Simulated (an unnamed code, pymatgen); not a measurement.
**What does AgS3Br look like in a diffractometer?**

Space group Cmmm (no. 65), a = 4.7864 Å, b = 9.1765 Å, c = 5.2729 Å.

```csv
site,atom,x,y,z
2a,Ag,0,0,0
2c,Br,1/2,0,1/2
4e,S,3/4,1/4,0
2d,S,0,0,1/2
```

The structure is made up (other elements in a known structure type) and was relaxed with DFT (r2SCAN) in that symmetry; it need not be stable.

Q: Which lines appear with Cu Kα (mean) X-rays, λ = 1.54184 Å between 0° and 75°, and how strong are they (lines of intensity 1 or more; isotropic B of 0.98 Å² (Ag), 1.06 Å² (Br) and 1.36 Å² (S))?

```csv
2θ (°),d (Å),I,hkl
16.814,5.2729,13.3,001
19.345,4.5883,56.5,020
20.933,4.2438,15.7,110
25.738,3.4613,11.6,021
26.969,3.3061,100.0,111
34.004,2.6365,43.7,002
34.807,2.5775,3.9,130
37.583,2.3932,10.0,200
38.892,2.3156,36.2,131
39.272,2.2941,27.9,040
39.418,2.2860,17.4,022
40.271,2.2395,4.8,112
41.434,2.1793,2.3,201
42.608,2.1219,42.9,220
42.996,2.1036,1.9,041
46.112,1.9685,3.0,221
49.453,1.8431,2.4,132
51.577,1.7720,7.4,202
52.904,1.7307,20.5,042
55.485,1.6561,5.8,240
55.597,1.6530,34.4,222
56.463,1.6297,10.8,151
56.685,1.6239,10.7,113
58.408,1.5800,1.3,241
60.538,1.5294,2.1,060
61.563,1.5064,8.0,311
64.131,1.4521,7.0,133
66.695,1.4024,6.1,242
68.699,1.3663,5.5,331
71.286,1.3229,2.4,062
71.579,1.3182,3.5,004
73.482,1.2887,6.5,260
74.958,1.2670,2.0,024
```

The strongest lines are 111 at 26.97°, 020 at 19.34° and 002 at 34.00°. These are simulated lines (pymatgen; kinematic powder X-ray diffraction, neutral independent atoms without anomalous dispersion, Lorentz-polarisation factor of an unpolarised beam without monochromator).

Intensity goes as |F|² × multiplicity × Lorentz-polarisation factor, with F = Σ f exp(−B s²) × Σ exp 2πi(hx + ky + lz) over the elements, s = sin θ/λ (f in electrons):

| hkl | s (Å⁻¹) | Ag: f·T × phase sum | Br: f·T × phase sum | S: f·T × phase sum | abs F | m | LP | I |
| --- | --- | --- | --- | --- | --- | --- | --- | --- |
| 111 | 0.151 | 40.18 × (2.00) | 29.31 × (2.00) | 12.16 × (-2.00) | 114.7 | 8 | 33.9 | 100.0 |
| 201 | 0.229 | 34.57 × (2.00) | 25.06 × (-2.00) | 9.67 × (-6.00) | 39.0 | 4 | 13.3 | 2.3 |
| 130 | 0.194 | 37.14 × (2.00) | 26.93 × (-2.00) | 10.72 × (2.00) | 41.9 | 4 | 19.6 | 3.9 |

For 111, |F| is 54 % of what all atoms in phase would give; for 201 it is 22 %.

Q: Which lines appear with neutrons of λ = 1.1545 Å between 2° and 40°, and how strong are they (lines of intensity 2 or more; no thermal factor)?

```tsv
2θ (°)	d (Å)	I	hkl
12.570	5.2729	2.5	001
14.455	4.5883	47.8	020
15.635	4.2438	3.3	110
19.200	3.4613	49.8	021
20.111	3.3061	100.0	111
25.295	2.6365	74.4	002
27.915	2.3932	13.3	200
28.870	2.3156	49.9	131
29.147	2.2941	56.8	040
29.253	2.2860	24.3	022
30.720	2.1793	20.2	201
31.572	2.1219	97.8	220
38.023	1.7720	15.0	202
38.968	1.7307	66.4	042
```

The strongest lines are 111 at 20.11°, 220 at 31.57° and 002 at 25.30°. These are simulated lines (pymatgen; kinematic powder neutron diffraction, constant wavelength, bound coherent scattering lengths of natural elements, Lorentz factor 1/(sin² θ cos θ), nuclear scattering alone).

Intensity goes as |F|² × multiplicity × Lorentz factor, with F = Σ b exp(−B s²) × Σ exp 2πi(hx + ky + lz) over the elements, s = sin θ/λ (b in fm):

| hkl | s (Å⁻¹) | Ag: b·T × phase sum | Br: b·T × phase sum | S: b·T × phase sum | abs F | m | L | I |
| --- | --- | --- | --- | --- | --- | --- | --- | --- |
| 111 | 0.151 | 5.92 × (2.00) | 6.79 × (2.00) | 2.85 × (-2.00) | 19.7 | 8 | 33.3 | 100.0 |
| 021 | 0.144 | 5.92 × (2.00) | 6.79 × (-2.00) | 2.85 × (-6.00) | 18.8 | 4 | 36.5 | 49.8 |
| 002 | 0.190 | 5.92 × (2.00) | 6.79 × (2.00) | 2.85 × (6.00) | 42.5 | 2 | 21.4 | 74.4 |

For 111, |F| is 46 % of what all atoms in phase would give; for 021 it is 44 %.

Scattering powers: Ag Z = 47, b = 5.922 fm, Br Z = 35, b = 6.795 fm and S Z = 16, b = 2.847 fm.

Wall times of the underlying runs (AgS3Br), all on 4 threads of Arm Neoverse V1, shared host:

| program | run | level | atoms | k-mesh | cutoff | wall time |
| --- | --- | --- | --- | --- | --- | --- |
| pymatgen | X-ray powder pattern | – | – | – | – | 1.6 s |
| pymatgen | neutron powder pattern | – | – | – | – | 1.6 s |
| unnamed code | cell relaxation | r2SCAN | 5 | 6×6×6 | 500 eV | 89 s |

[Logs are printed without paths, hosts, clocks, repeated set-up lines and the standing remarks that a program may print on its own settings, such as how far it seeks lower states.]

[A formula made up here can match a known compound.]
